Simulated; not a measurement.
Rows from a G0W0 calculation on GaN (honeycomb monolayer) (G0W0 on PBEsol, plane waves, PAW; PAW set soft_1; 6×6×1 mesh, 121 empty bands, screening to 41 eV, PAW set soft_1 files), in eV. Spin-orbit coupling is left out.

```csv
row,k,band,start,Σx,Σc at the solution,Vxc
A,"(0.333, 0.333, 0.000)",c1,-0.261,-5.337,-3.337,-9.926
B,"(0.333, 0.333, 0.000)",c2,2.237,-9.447,-4.186,-15.305
C,Γ,c2,-0.459,-2.146,-1.314,-3.998
D,Γ,c1,-3.034,-8.545,-2.796,-12.479
E,"(0.333, 0.333, 0.000)",v1,-5.385,-21.170,3.227,-17.158
F,Γ,v1,-5.620,-24.784,3.162,-20.878
```

Question: Give the quasiparticle energies and the shift of each level.

The quasiparticle equation reads E = start + Σx + Σc(E) − Vxc.

```csv
row,E (eV),shift (eV)
A,0.991,+1.252
B,3.908,+1.671
C,0.079,+0.538
D,-1.896,+1.138
E,-6.170,−0.785
F,-6.363,−0.743
```

The gap over the computed points goes from 2.35 eV to 4.27 eV.

Limits: not at the basis limit; coarse mesh for a sheet; no spin-orbit coupling.

Cost of the run (G0W0, PBEsol, GaN, 2 atoms, k-mesh 6×6×1, cutoff 420 eV, 121 empty bands, screening cutoff 41 eV, contour deformation): 8 s of wall time on 8 threads of Arm Neoverse V1, shared host.

[Paths, hosts, dates, memory and timing lines, banners, echoed tables and standing remarks are left out of the program output.]

[Logs are printed without paths, hosts, clocks, repeated set-up lines and the standing remarks that a program may print on its own settings, such as how far it seeks lower states.]

[Runs of the session that timed out or met a known fault of the program may be left out.]

[Cells called generated may have been cut or substituted from an entry of the Crystallography Open Database or the Materials Project.]

[Hosts, paths, dates, database ids (printed as entryN), source tags and the programs' standing remarks are cut or masked in the printed files.]
